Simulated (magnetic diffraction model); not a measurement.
# Solving a magnetic structure from powder neutron data: CoGeBi4

Space group P4/mcc (no. 124), a = 7.3530 Å, c = 5.9290 Å.

| site | atom | x | y | z |
| --- | --- | --- | --- | --- |
| 8m | Bi | 0.6663 | 0.1602 | 0 |
| 2c | Ge | 1/2 | 1/2 | 1/4 |
| 2a | Co | 0 | 0 | 1/4 |

This is a made-up structure (elements placed in a structure type, unrelaxed), so the numbers test the method and describe no known phase.

Only Co is taken to order (form factors of Co2+); orders and moment sizes are assumed, and not adapted to the symmetry. Radiation: neutrons of λ = 2.36 Å, 3° to 75°; isotropic B of 0.43 Å² (Bi), 0.54 Å² (Ge) and 0.78 Å² (Co). Simulated constant-wavelength pattern: nuclear and magnetic terms add, the magnetic one as |2.695 fm × Σ f S⊥ exp(2πi Q·r) exp(−B s²)|², summed over all Q at one angle with the factor 1/(sin²θ cos θ). For collinear order S is the moment m, which repeats by lattice and centring translations R with the sign exp(−2πi k·R). Free-ion form factors, Sears's scattering lengths of 1992, no absorption; a label names one of the reflections at its angle. The strongest nuclear line in the range is 100, and lines under 0.2 are left out.

Above the ordering temperature:

```
2θ (°)    index      I
 18.47  (1 0 0)    6.1
 26.23  (1 1 0)    0.3
 37.44  (2 0 0)    1.6
 42.06  (2 1 0)    4.1
 46.91  (0 0 2)   10.9
 48.45  (2 1 1)  100.0
 50.83  (1 0 2)    2.7
 53.99  (2 2 0)    9.9
 54.54  (1 1 2)   23.9
 57.56  (3 0 0)    0.9
 60.99  (3 1 0)   40.6
 61.50  (2 0 2)   35.0
 64.81  (2 1 2)    2.2
 66.06  (3 1 1)    0.3
 70.71  (3 2 0)    0.9
 74.27  (2 2 2)    0.4
```

Below it (cell unchanged):

```
2θ (°)      I
 18.47    6.1
 24.78    2.1
 26.23    0.3
 31.09    2.7
 36.40    0.4
 37.44    1.6
 41.12    0.8
 42.06    4.1
 45.42    1.1
 46.91   10.9
 48.45  100.0
 50.83    2.7
 53.21    0.6
 53.99    9.9
 54.54   23.9
 57.56    0.9
 60.99   40.6
 61.50   35.0
 63.62    0.4
 64.81    2.2
 66.06    0.3
 70.04    0.3
 70.71    0.9
 74.27    0.4
```

**Question.** Check that the new lines index with k = (0 1/2 0), then choose among these models:
A. collinear moments along [010], 1.75 μB on Co; signs + at (0, 0, 1/4), + at (0, 0, 3/4)
B. collinear moments along [010], 1.75 μB on Co; signs + at (0, 0, 1/4), − at (0, 0, 3/4)
C. collinear moments along [110], 1.75 μB on Co; signs + at (0, 0, 1/4), + at (0, 0, 3/4)
D. collinear moments along [110], 1.75 μB on Co; signs + at (0, 0, 1/4), − at (0, 0, 3/4)

The new lines index as (0 1/2 1) at 24.78°, (1 1/2 1) at 31.09°, (0 3/2 1) at 36.40° and (1 3/2 1) at 41.12°, that is as H ± k with k = (0 1/2 0), one of 2 inequivalent arms of its star (k and −k counted as one), which a powder can't tell apart. Half indices mean that the moments reverse under translations with k·R a half-integer, and the magnetic cell has twice the primitive volume.

Magnetic intensity, observed (below minus above) and for each model:

| 2θ (°) | index | observed | A | B | C | D |
| --- | --- | --- | --- | --- | --- | --- |
| 9.21 | (0 1/2 0) | <0.2 | <0.2 | <0.2 | 5.0 | <0.2 |
| 20.67 | (1 1/2 0) | <0.2 | 3.0 | <0.2 | 1.9 | <0.2 |
| 24.78 | (0 1/2 1) | 2.1 | <0.2 | 2.1 | <0.2 | 2.3 |
| 31.09 | (1 1/2 1) | 2.7 | <0.2 | 2.7 | <0.2 | 2.3 |
| 38.64 | (2 1/2 0) | <0.2 | 0.8 | <0.2 | 0.4 | <0.2 |
| 41.12 | (1 3/2 1) | 0.8 | <0.2 | 0.8 | <0.2 | 1.0 |
| 45.42 | (2 1/2 1) | 1.1 | <0.2 | 1.1 | <0.2 | 0.7 |
| 51.78 | (1 1/2 2) | <0.2 | 0.8 | <0.2 | 0.7 | <0.2 |

Model B matches.

The absence at (0 1/2 0) is telling: the sublattices cancel there.

The structure used: k = (0 1/2 0), collinear moments along [010], 1.75 μB on Co; signs + at (0, 0, 1/4), − at (0, 0, 3/4).

[Logs are printed without paths, hosts, clocks, repeated set-up lines and the standing remarks that a program may print on its own settings, such as how far it seeks lower states.]
